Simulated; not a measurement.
# MnSe (Fm-3m): electron–phonon coupling and resistivity

The plan: relax MnSe (Fm-3m), check its phonons, and, if the lattice is stable, compute its Eliashberg function and ρ(T).

Main program and level: unnamed code; DFT PBEsol, scalar-relativistic, plane waves, PAW.

This is a report of a sequence of runs, with most program output left out.

## (1) Set-up

The structure is cubic, space group Fm-3m (No. 225). The conventional cell has a = 5.440 Å, b = 5.440 Å, c = 5.440 Å, α = 90.00°, β = 90.00°, γ = 90.00°. Nearest to Mn lie 6 Se at 2.72 Å. Se has 6 Mn at 2.72 Å nearest. Farther neighbours and most contacts between anions are not listed.

## (2) Relaxing cell and atoms

Lattice constant and positions set the bands and the force constants, so the cell is relaxed first.

The input, input.yaml:

```yaml
crystal:
  lattice:
    - [0.0, 2.72, 2.72]
    - [2.72, 0.0, 2.72]
    - [2.72, 2.72, 0.0]
  atoms:
    - { symbol: Mn, position: [0.0, 0.0, 0.0], spin: 4.62 }
    - { symbol: Se, position: [0.5, 0.5, 0.5] }
kpoints:
  mp_grid: { grid: [10, 10, 10] }
hamiltonian:
  xc: pbesol
scf:
  occupations: { method: gaussian, width: 0.1 }
output:
  forces: true
  stress: true
  eigenvalues: true
  populations: true
magnetization:
  spin_polarized: true
relax:
  adjacent_minimum: "off"
  f_tol: 0.005
  max_steps: 80
  cell: { stress_tol: 0.05 }
```

Run with:

```bash
dft run input.yaml --threads 4 --pin off --max-ram 10240MiB --backend cpu --events-out ev --progress --plain --runs-dir out
```

Wall time 6.7 s (4 threads of Arm Neoverse V2, shared host); peak memory 0.42 GiB; 23 s of CPU time.

Relaxation path:

```csv
step,energy less that of the first step (eV),largest force component (eV/Å),pressure (GPa),volume (Å³)
1,0.0000,0.0000,-4.97,40.25
2,-0.0676,0.0000,-1.35,36.67
3,-0.0729,0.0000,0.16,35.50
4,-0.0729,0.0000,-0.05,35.62
5*,-0.0718,0.0000,-0.04,35.62
```

Relaxation steps marked * repeat the geometry before them on a plane-wave basis chosen anew for their cell, so energy and pressure can jump there.

Forces are held to the 48 operations that the run works with; a distortion that breaks them can't arise in this run.

```csv
"conventional cell, symmetrised",before,after,change
a (Å),5.440,5.223,-4.0 %
b (Å),5.440,5.223,-4.0 %
c (Å),5.440,5.223,-4.0 %
volume (Å³/atom),20.12,17.81,-11.5 %
```

The relaxed structure:

```cif
data_structure
_symmetry_space_group_name_H-M 'P 1'
_symmetry_Int_Tables_number 1
_cell_length_a 3.6931
_cell_length_b 3.6931
_cell_length_c 3.6931
_cell_angle_alpha 60.000
_cell_angle_beta 60.000
_cell_angle_gamma 60.000
_cell_volume 35.62
loop_
_atom_site_label
_atom_site_type_symbol
_atom_site_fract_x
_atom_site_fract_y
_atom_site_fract_z
_atom_site_occupancy
Mn1 Mn 0.00000 0.00000 0.00000 1
Se2 Se 0.50000 0.50000 0.50000 1
```

Numbers from this step:

* magnetization: 4.267 μB
* absolute magnetization: 4.271 μB
* site moments: 3.886, 0.06831 μB
* pressure: -0.04436 GPa
* volume per atom: 17.81 Å³
* metallic on mesh: yes
* gap on the k-mesh: 0 eV

The largest force is now zero by symmetry and the largest stress component 0.044 GPa.

## (3) Relaxation

The cell moved far, so the relaxation is started again from the new cell to confirm it.

input.yaml, the sections that differ from step 2:

```yaml
crystal:
  lattice:
    - [0.0, 2.6114030516, 2.6114030516]
    - [2.6114030516, 0.0, 2.6114030516]
    - [2.6114030516, 2.6114030516, 0.0]
  atoms:
    - { symbol: Mn, position: [0.0, 0.0, 0.0], spin: 4.27 }
    - { symbol: Se, position: [0.5, 0.5, 0.5] }
output:
  forces: true
  stress: true
  eigenvalues: true
  populations: true
  write_density: true
  write_potential: true
  elf: true
  volumetric_format: npy
# kpoints, hamiltonian, scf, magnetization, relax: as in step 2
```

It took 2.9 s on 4 threads; peak memory 0.38 GiB; 9.8 s of CPU time.

Little changed from the start: no atom moved by 0.005 Å and no cell edge by 0.1 %.

This step gave:

```
pressure : -0.04437 GPa
```

Spin density in the ac plane of the conventional cell at fractional y = 0.000, with atoms of Mn and Se within 0.2 Å of it.

Ten even steps from '_' (0.0 e/Å³) to '@' (6.1 e/Å³), each cell a mean:
```
##::____________________..++
..________________________..
____________________________
____________________________
____________________________
____________::--..__________
__________..##@@--__________
__________..++##::__________
____________....____________
____________________________
____________________________
____________________________
--..______________________::
@@--____________________..##
```
Columns run along a (5.2 Å), rows up along c (5.2 Å), edges of the conventional cell, whose origin can differ from the input's. Atoms in or near the plane, at fractional coordinates: Mn at (0.00, 0.00), Mn at (0.50, 0.50), Se at (0.50, 0.00), Se at (0.00, 0.50).

ELF in the ac plane of the conventional cell at fractional y = 0.000, with atoms of Mn and Se within 0.2 Å of it. It is the smooth field of the valence electrons, not physical close to the nuclei.

Ten even steps from '0' (0.14) to '9' (0.84), each cell a mean:
```
95128842785038
42026888884013
00003688751000
55200223210145
88620011001588
68850256402787
16850499613882
27850389512884
88840134202688
87510000000368
32101455520022
10015888862001
64027876885025
96138821685049
```
Columns run along a (5.2 Å), rows up along c (5.2 Å), edges of the conventional cell, whose origin can differ from the input's. Atoms in or near the plane, at fractional coordinates: Mn at (0.00, 0.00), Mn at (0.50, 0.50), Se at (0.50, 0.00), Se at (0.00, 0.50).

Valence density in the ac plane of the conventional cell at fractional y = 0.000, with atoms of Mn and Se within 0.2 Å of it. It is the smooth field of the valence electrons, not physical close to the nuclei.

Values in e/Å³, 14 rows by 14 columns, each cell a mean:
```
16  6  1  0  1  2 13 20  5  1  0  0  3 12
 3  1  0  0  0  1  2  3  1  0  0  0  1  3
 0  0  0  0  0  0  1  1  0  0  0  0  0  0
 0  0  0  0  0  0  0  0  0  0  0  0  0  0
 1  1  0  0  0  0  1  1  0  0  0  0  0  1
 8  2  1  0  0  1  6  8  3  0  0  0  1  5
31  8  1  0  0  3 16 22  8  1  0  1  3 20
20  5  1  0  0  3 12 16  6  1  0  1  2 13
 3  1  0  0  0  1  3  3  1  0  0  0  1  2
 1  0  0  0  0  0  0  0  0  0  0  0  0  1
 0  0  0  0  0  0  0  0  0  0  0  0  0  0
 1  0  0  0  0  0  1  1  1  0  0  0  0  1
 8  3  0  0  0  1  5  8  2  1  0  0  1  6
22  8  1  0  1  3 20 31  8  1  0  0  3 16
```
Columns run along a (5.2 Å), rows up along c (5.2 Å), edges of the conventional cell, whose origin can differ from the input's. Atoms in or near the plane, at fractional coordinates: Mn at (0.00, 0.00), Mn at (0.50, 0.50), Se at (0.50, 0.00), Se at (0.00, 0.50).

The largest force is now zero by symmetry and the largest stress component 0.044 GPa, small enough for phonons.

## (4) Phonons by linear response: q 2×2×2, k 6×6×6

Couplings are defined for a stable lattice alone, so phonons come first.

input.yaml, the sections that differ from step 3:

```yaml
kpoints:
  mp_grid: { grid: [6, 6, 6] }
scf:
  occupations: { method: gaussian, width: 0.15 }
output:
  eigenvalues: true
  populations: true
phonons:
  method: dfpt
  qmesh: [2, 2, 2]
  temperatures: { t_max: 1000, t_step: 50 }
  qpath:
    path:
      - [[0.0, 0.0, 0.0], [0.5, 0.0, 0.5], [0.625, 0.25, 0.625]]
      - [[0.375, 0.375, 0.75], [0.0, 0.0, 0.0], [0.5, 0.5, 0.5], [0.5, 0.25, 0.75], [0.5, 0.0, 0.5]]
    npoints: 10
# crystal, hamiltonian, magnetization: as in step 3
# relax: removed
```

Elapsed: 16 s, on 4 threads; peak memory 0.81 GiB.

This step gave:

```yaml
magnetization: 4.435 μB
absolute_magnetization: 4.435 μB
site_moments: 3.994, 0.09188 μB
zero_point_energy: 0.05265 eV/cell
share_of_imaginary_modes_in_the_plain_interpolation_between_solved_wavevectors: 0
highest_frequency_solved_or_plainly_interpolated: 209.7 cm⁻¹
debye_temperature_second_moment: 279 K
```

Solved on the 2×2×2 mesh alone; all other wavevectors are interpolated. The phonon branches at the labelled points (cm⁻¹):

```csv
point,branch 1,branch 2,branch 3,branch 4,branch 5,branch 6
Γ,0,0,0,194,194,194
halfway,46,46,147,153,198,198
X,60,60,86,200,200,210
halfway,67,78,85,195,199,209
U,83,85,111,181,195,207
jump to K,83,85,111,181,195,207
halfway,52,98,136,159,185,200
Γ,0,0,0,194,194,194
halfway,69,69,112,179,179,200
L,119,119,148,148,172,193
halfway,98,98,144,156,193,196
W,78,78,146,152,205,205
halfway,66,85,96,187,202,208
X,60,60,86,200,200,210
```

Lowest modes at the softest wavevector of the mesh. Modes at q = (0.500, 0.500, 0.000), with each element's share of the kinetic energy:

```csv
mode,frequency (cm⁻¹),Mn %,Se %
1,59.9,51,49
2,59.9,51,49
3,85.5,63,37
4,200.2,49,51
5,200.2,49,51
6,209.7,37,63
```

Displacements in mode 1 (59.9 cm⁻¹), the largest set to 1, in the home cell:
```
Mn1  0.00  1.00  0.00
Se2  0.00 -0.81  0.00
```

Displacements in mode 3 (85.5 cm⁻¹), the largest set to 1, in the home cell:
```
Mn1 0.00 0.00 1.00
Se2 0.00 0.00 0.64
```

Among the solved wavevectors the lowest mode, translations apart, is 59.9 cm⁻¹, so these are real on this k mesh.

## (5) Coupling and resistivity: q 2×2×2, k 6×6×6, scattering 8×8×8

The cheapest meshes give a first estimate and the cost of a run.

input.yaml, as its differences from that of step 4:

```diff
@@ -28 +28,5 @@
     npoints: 10
+  electrical_resistivity:
+    mesh: [8, 8, 8]
+    temperatures: [20.0, 50.0, 77.0, 100.0, 150.0, 200.0, 300.0, 400.0, 600.0, 800.0]
+  electron_occupations: "off"
```

It took 30 s on 4 threads; peak memory 0.83 GiB.

This step gave:

```yaml
resistivity_at_300_k: 18.68 μΩ cm
resistivity_times_mean_free_path: 10.56, 10.56, 10.56 × 10⁻¹⁶ Ω m² (xx, yy, zz)
coupling_lambda_by_branch: 0.0875, 0.0945, 0.0916, 0.0598, 0.0466, 0.0432 (branches by rank of frequency)
coupling_constant_lambda_spin_up: 0.4715
coupling_constant_lambda_spin_down: 0.3892
log_mean_phonon_energy_omega_log_spin_up: 13.03 meV
log_mean_phonon_energy_omega_log_spin_down: 15.22 meV
density_of_states_at_the_fermi_level_spin_up: 0.4635 states/eV a spin and cell
density_of_states_at_the_fermi_level_spin_down: 0.6594 states/eV a spin and cell
transport_coupling_constant_lambda_tr_spin_up: 0.4926, 0.4926, 0.4926 (xx, yy, zz)
transport_coupling_constant_lambda_tr_spin_down: 0.4862, 0.4862, 0.4862 (xx, yy, zz)
drude_plasma_energy_spin_up: 4.557, 4.557, 4.557 eV (xx, yy, zz)
drude_plasma_energy_spin_down: 3.101, 3.101, 3.101 eV (xx, yy, zz)
```

One curve a spin channel. The Eliashberg function α²F by phonon energy:

```csv
phonon energy (meV),α²F up,α²F tr up,α²F down,α²F tr down
2,2.3e-4,1.0e-4,2.0e-4,3.5e-5
4,0.00631,0.00338,0.00613,0.00194
6,0.0283,0.0242,0.0244,0.0164
8,0.159,0.101,0.0648,0.0574
10,0.214,0.178,0.106,0.106
12,0.203,0.202,0.105,0.124
14,0.199,0.243,0.126,0.170
16,0.140,0.167,0.132,0.194
18,0.0361,0.0555,0.0439,0.0694
20,0.168,0.239,0.369,0.578
22,0.120,0.158,0.290,0.430
24,0.195,0.251,0.303,0.377
```

Resistivity, by row:

```csv
T (K),ρ_xx (μΩ cm),ρ_yy,ρ_zz,"ρ by Ziman's lowest order, mean","ρ by relaxation times, mean",within 2 % of the coarser mesh
20,0.04169,0.04169,0.04168,0.06635,0.04907,no
50,1.007,1.007,1.007,1.261,1.074,no
77,2.785,2.785,2.785,3.115,2.767,no
100,4.521,4.521,4.521,4.822,4.359,no
150,8.256,8.256,8.256,8.497,7.771,no
200,11.82,11.82,11.82,12.06,11.05,no
300,18.68,18.68,18.68,19.02,17.39,no
400,25.39,25.39,25.39,25.9,23.62,no
600,38.65,38.65,38.65,39.65,35.92,no
800,51.88,51.88,51.88,53.58,48.18,no
```

By its own test the run is not converged in the mesh. λ = 0.423 and 18.7 μΩ cm at 300 K. The run's own test puts 29 % between its two finest meshes on the component of the resistivity at 300 K that moves most, so it is not converged. By the run's own test λ of one spin channel moves by 34 % between its two finest scattering meshes.

## (6) Electron–phonon run: q 2×2×2, k 8×8×8, scattering 12×12×12

The next rung changes the k mesh of the density and its response; the scattering mesh, which samples the Fermi surface.

input.yaml, as its differences from that of step 5:

```diff
@@ -9,3 +9,3 @@
 kpoints:
-  mp_grid: { grid: [6, 6, 6] }
+  mp_grid: { grid: [8, 8, 8] }
 hamiltonian:
@@ -29,4 +29,3 @@
   electrical_resistivity:
-    mesh: [8, 8, 8]
+    mesh: [12, 12, 12]
     temperatures: [20.0, 50.0, 77.0, 100.0, 150.0, 200.0, 300.0, 400.0, 600.0, 800.0]
-  electron_occupations: "off"
```

The job ended after 60 s (4 threads; peak memory 0.94 GiB).

Numbers from this step:

```
magnetization                                     : 4.400 μB
absolute magnetization                            : 4.401 μB
site moments                                      : 3.967, 0.09225 μB
zero point energy                                 : 0.05064 eV/cell
highest frequency, solved or plainly interpolated : 207.7 cm⁻¹
Debye temperature (second moment)                 : 271 K
resistivity at 300 K                              : 21.32 μΩ cm
resistivity times mean free path                  : 10.46, 10.46, 10.46 × 10⁻¹⁶ Ω m² (xx, yy, zz)
coupling λ by branch                              : 0.113, 0.121, 0.114, 0.0664, 0.0492, 0.0415 (branches by rank of frequency)
coupling constant λ, spin up                      : 0.536
coupling constant λ, spin down                    : 0.4872
log mean phonon energy ħω_log, spin up            : 11.31 meV
log mean phonon energy ħω_log, spin down          : 13.24 meV
density of states at the Fermi level, spin up     : 0.4377 states/eV a spin and cell
density of states at the Fermi level, spin down   : 0.7346 states/eV a spin and cell
transport coupling constant λ_tr, spin up         : 0.5427, 0.5427, 0.5427 (xx, yy, zz)
```

One curve a spin channel. The Eliashberg function α²F by phonon energy:

```csv
phonon energy (meV),α²F up,α²F tr up,α²F down,α²F tr down
1,4.7e-5,0,4.7e-5,0
2,8.2e-4,2.9e-4,0.00144,2.9e-4
3,0.00429,0.00190,0.00685,0.00180
4,0.0102,0.00696,0.0161,0.00609
5,0.0212,0.0180,0.0298,0.0170
6,0.0417,0.0364,0.0499,0.0380
7,0.167,0.112,0.0880,0.0808
8,0.412,0.300,0.158,0.170
9,0.231,0.187,0.113,0.117
10,0.192,0.173,0.110,0.111
11,0.177,0.178,0.115,0.123
12,0.174,0.193,0.124,0.157
13,0.201,0.252,0.145,0.211
14,0.159,0.204,0.126,0.185
15,0.0978,0.112,0.125,0.187
16,0.136,0.171,0.174,0.269
17,0.186,0.250,0.201,0.313
18,0.0111,0.0176,0.0194,0.0328
19,0.0829,0.115,0.286,0.482
20,0.0968,0.135,0.259,0.398
21,0.0997,0.140,0.273,0.424
22,0.126,0.178,0.269,0.375
23,0.157,0.217,0.298,0.394
24,0.371,0.517,0.519,0.617
25,0.155,0.156,0.105,0.102
```

By its own test the run is not converged in the mesh. λ = 0.505 and 21.3 μΩ cm at 300 K, against 0.423 and 18.7 in the run with q 2×2×2, k 6×6×6, scattering 8×8×8 (+19.4 % and +14.1 %). The run's own test puts 12 % between its two finest meshes on the component of the resistivity at 300 K that moves most. By the run's own test λ of one spin channel moves by 16 % between its two finest scattering meshes.

## (7) Electron–phonon run: cutoff 700 eV

The cutoff alone departs from the run on q 2×2×2, k 6×6×6, scattering 8×8×8.

input.yaml, as its differences from that of step 6:

```diff
@@ -9,3 +9,3 @@
 kpoints:
-  mp_grid: { grid: [8, 8, 8] }
+  mp_grid: { grid: [6, 6, 6] }
 hamiltonian:
@@ -17,2 +17,4 @@
   populations: true
+basis:
+  ecutwfc: 700.0
 magnetization:
@@ -29,3 +31,4 @@
   electrical_resistivity:
-    mesh: [12, 12, 12]
+    mesh: [8, 8, 8]
     temperatures: [20.0, 50.0, 77.0, 100.0, 150.0, 200.0, 300.0, 400.0, 600.0, 800.0]
+  electron_occupations: "off"
```

A higher cutoff as a rule lowers the total energy; the question is whether the property still moves.

It took 49 s on 4 threads; peak memory 0.91 GiB.

Numbers from this step:

| Property | Result |
| --- | --- |
| magnetization | 4.435 μB |
| absolute magnetization | 4.435 μB |
| site moments | 3.995, 0.09180 μB |
| zero point energy | 0.05266 eV/cell |
| highest frequency, solved or plainly interpolated | 209.7 cm⁻¹ |
| Debye temperature (second moment) | 279 K |
| resistivity at 300 K | 18.67 μΩ cm |
| resistivity times mean free path | 10.57, 10.57, 10.57 × 10⁻¹⁶ Ω m² (xx, yy, zz) |
| coupling λ by branch | 0.0874, 0.0943, 0.0915, 0.0597, 0.0466, 0.0432 (branches by rank of frequency) |
| coupling constant λ, spin up | 0.4709 |
| coupling constant λ, spin down | 0.3886 |
| log mean phonon energy ħω_log, spin up | 13.04 meV |
| log mean phonon energy ħω_log, spin down | 15.23 meV |
| density of states at the Fermi level, spin up | 0.4633 states/eV a spin and cell |
| density of states at the Fermi level, spin down | 0.6583 states/eV a spin and cell |
| transport coupling constant λ_tr, spin up | 0.492, 0.492, 0.492 (xx, yy, zz) |

Some points of the scattering mesh along the symmetry lines, up to three branches each (those of largest λ), at most 39 rows; the frequencies are those of the scattering step, which can differ from the solved and plainly interpolated ones; single rows converge slowly. Mode couplings:

```csv
q1,q2,q3,branch,ħω (meV),λ_q,half width (meV)
0.25,0,0.25,1,5.69,0.132,0.00751
0.25,0,0.25,2,5.69,0.132,0.00751
0.25,0,0.25,4,19.02,0.174,0.111
0.5,0,0.5,1,7.43,0.19,0.0184
0.5,0,0.5,2,7.43,0.19,0.0184
0.5,0,0.5,3,10.62,0.24,0.0476
0.375,0.375,0.75,2,10.52,0.0883,0.0172
0.375,0.375,0.75,3,13.8,0.12,0.0401
0.375,0.375,0.75,5,24.19,0.084,0.0866
0.125,0.125,0.25,2,8.16,0.0984,0.0115
0.125,0.125,0.25,3,12.1,0.14,0.0362
0.125,0.125,0.25,5,23.75,0.112,0.111
0.25,0.25,0.25,1,8.59,0.0863,0.0112
0.25,0.25,0.25,3,13.91,0.104,0.0353
0.25,0.25,0.25,6,24.74,0.123,0.132
0.5,0.5,0.5,1,14.74,0.0642,0.0246
0.5,0.5,0.5,2,14.74,0.0642,0.0246
0.5,0.5,0.5,6,23.97,0.0939,0.0951
0.5,0.25,0.75,1,9.7,0.131,0.0217
0.5,0.25,0.75,2,9.7,0.131,0.0217
0.5,0.25,0.75,4,18.88,0.16,0.1
0.5,0,0.5,1,7.43,0.19,0.0184
0.5,0,0.5,2,7.43,0.19,0.0184
0.5,0,0.5,3,10.62,0.24,0.0476
```

By its own test the run is not converged in the mesh. λ = 0.423 and 18.7 μΩ cm at 300 K, against 0.423 and 18.7 in the run with q 2×2×2, k 6×6×6, scattering 8×8×8 (-0.1 % and -0.1 %). By the run's own test λ of one spin channel moves by 34 % between its two finest scattering meshes.

## (8) Resistivity: q 3×3×3, k 9×9×9, scattering 16×16×16

The next rung changes the q mesh, which sets the reach of the force constants and couplings; the k mesh of the density and its response; the scattering mesh, which samples the Fermi surface.

input.yaml, the sections that differ from step 7:

```yaml
kpoints:
  mp_grid: { grid: [9, 9, 9] }
phonons:
  method: dfpt
  qmesh: [3, 3, 3]
  temperatures: { t_max: 1000, t_step: 50 }
  qpath:
    path:
      - [[0.0, 0.0, 0.0], [0.5, 0.0, 0.5], [0.625, 0.25, 0.625]]
      - [[0.375, 0.375, 0.75], [0.0, 0.0, 0.0], [0.5, 0.5, 0.5], [0.5, 0.25, 0.75], [0.5, 0.0, 0.5]]
    npoints: 10
  electrical_resistivity:
    mesh: [16, 16, 16]
    temperatures: [20.0, 50.0, 77.0, 100.0, 150.0, 200.0, 300.0, 400.0, 600.0, 800.0]
# crystal, hamiltonian, scf, output, magnetization: as in step 7
# basis: removed
```

Elapsed: 3 min, on 4 threads; peak memory 1.7 GiB.

This step gave:

* magnetization: 4.336 μB
* absolute magnetization: 4.338 μB
* site moments: 3.927, 0.08113 μB
* zero point energy: 0.05075 eV/cell
* highest frequency, solved or plainly interpolated: 205 cm⁻¹
* Debye temperature (second moment): 268 K
* resistivity at 300 K: 19.53 μΩ cm
* resistivity times mean free path: 10.01, 10.01, 10.01 × 10⁻¹⁶ Ω m² (xx, yy, zz)
* coupling λ by branch: 0.0914, 0.116, 0.118, 0.0724, 0.0489, 0.0394 (branches by rank of frequency)
* coupling constant λ, spin up: 0.5043
* coupling constant λ, spin down: 0.4746
* log mean phonon energy ħω_log, spin up: 12.59 meV
* log mean phonon energy ħω_log, spin down: 14.01 meV
* density of states at the Fermi level, spin up: 0.4561 states/eV a spin and cell
* density of states at the Fermi level, spin down: 0.7272 states/eV a spin and cell
* transport coupling constant λ_tr, spin up: 0.5293, 0.5293, 0.5293 (xx, yy, zz)

Phonon-limited, linearised Boltzmann equation on a 16x16x16 mesh. Resistivity, along x against temperature:

```csv
temperature (K),"resistivity, along x (μΩ cm)"
20,0.0442
50,1.14
77,3.09
100,4.92
150,8.79
200,12.5
300,19.5
400,26.4
600,40.1
800,53.7
```

By its own test the run is not converged in the mesh. λ = 0.486 and 19.5 μΩ cm at 300 K, against 0.505 and 21.3 in the run with q 2×2×2, k 8×8×8, scattering 12×12×12 (-3.8 % and -8.4 %). By the run's own test λ of one spin channel moves by 8 % between its two finest scattering meshes.

(Part 1 of 2 ends here.)

[Logs are printed without paths, hosts, clocks, repeated set-up lines and the standing remarks that a program may print on its own settings, such as how far it seeks lower states.]

[Hosts, paths, dates, database ids (printed as entryN), source tags and the programs' standing remarks are cut or masked in the printed files.]
